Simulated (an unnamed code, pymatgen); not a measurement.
# VFeGe₂, a series: strain component zz

Space group P4/nmm (no. 129, origin choice 1), a = 3.6025 Å, c = 8.7990 Å.

```
site  atom    x    y       z
  2b    Ge    0    0     1/2
  2c    Ge  1/2    0  0.8073
  2a    Fe  1/2  1/2       0
  2c     V    0  1/2  0.7214
```

The structure is made up (other elements in a known structure type) and was relaxed with DFT (PBE) in that symmetry; it need not be stable.

Simulated with pymatgen: kinematic powder X-ray diffraction, neutral independent atoms without anomalous dispersion, Lorentz-polarisation factor of an unpolarised beam without monochromator; no thermal factor.

Radiation: Cu Kα (mean) X-rays, λ = 1.54184 Å; lines of intensity 1 or more. The frame has x along a, y in the ab plane and z along c*. The series: strain component zz, fractional coordinates held.

Lines within 0.002° are merged and each list is scaled to its strongest, cut at its first lines and, in the strained lists, at 1. Unstrained pattern:

```tsv
2θ (°)	d (Å)	I	hkl
20.184	4.3995	2.6	002
26.740	3.3339	2.3	101
30.478	2.9330	3.2	003
32.113	2.7873	15.9	102
36.729	2.4469	2.8	111
40.939	2.2045	100.0	112
41.031	2.1998	14.5	004
48.488	1.8774	12.3	104
50.680	1.8013	31.2	200
55.167	1.6649	5.5	114
58.359	1.5812	1.3	105
60.299	1.5349	2.1	203
61.272	1.5128	4.6	212
63.429	1.4665	2.7	006
64.341	1.4479	1.4	115
67.170	1.3936	12.3	204
69.162	1.3583	3.9	106
72.757	1.2998	7.0	214
74.497	1.2737	9.3	220
74.685	1.2709	3.5	116
```

Strain -0.01: cell a = 3.6025 Å, b = 3.6025 Å, c = 8.7110 Å, α = 90.00°, β = 90.00°, γ = 90.00°; space group P4/nmm.

```csv
2θ (°),I,hkl
20.390,2.5,002
26.779,2.3,101
30.793,3.1,003
32.247,15.8,102
36.759,2.8,111
41.047,100.0,112
41.464,14.2,004
48.869,12.1,104
50.680,31.4,200
55.515,5.4,114
58.882,1.3,105
60.484,2.1,203
61.354,4.7,212
64.146,2.6,006
64.836,1.4,115
67.479,12.3,204
69.849,3.8,106
73.056,6.9,214
74.497,9.4,220
```

Strain -0.03: cell a = 3.6025 Å, b = 3.6025 Å, c = 8.5350 Å, α = 90.00°, β = 90.00°, γ = 90.00°; space group P4/nmm.

```
2θ (°)      I  hkl
20.815    2.5  002
26.862    2.3  101
31.444    3.0  003
32.526   15.7  102
36.822    2.8  111
41.275  100.0  112
42.360   13.5  004
49.659   11.7  104
50.680   31.9  200
56.237    5.3  114
59.968    1.2  105
60.870    2.1  203
61.524    4.7  212
65.632    2.5  006
65.864    1.4  115
68.125   12.1  204
71.276    3.7  106
73.681    6.9  214
74.497    9.5  220
```

At strain -0.03, 112 at 40.939° moves to 41.275°; 200 at 50.680° hardly moves; 102 at 32.113° moves to 32.526°; 004 at 41.031° moves to 42.360°. The space group is kept, so lines move without splitting. A line shifts by Δ(2θ) = −2 tan θ Δd/d, more at high angle for equal Δd/d.

Wall times in the study that this comes from, which may hold more runs than are used here (VFeGe2), all on 4 threads of AMD EPYC 9R14 (Zen 4), shared host:

| program | run | level | atoms | k-mesh | cutoff | runs | wall time |
| --- | --- | --- | --- | --- | --- | --- | --- |
| pymatgen | X-ray powder pattern | – | – | – | – | 3 | 1.1 to 1.2 s each |
| unnamed code | cell relaxation | PBE, spin-polarised | 8 | 7×7×3 | 420 eV | 1 | 42 s |

[Logs are printed without paths, hosts, clocks, repeated set-up lines and the standing remarks that a program may print on its own settings, such as how far it seeks lower states.]

[A formula made up here can match a known compound.]
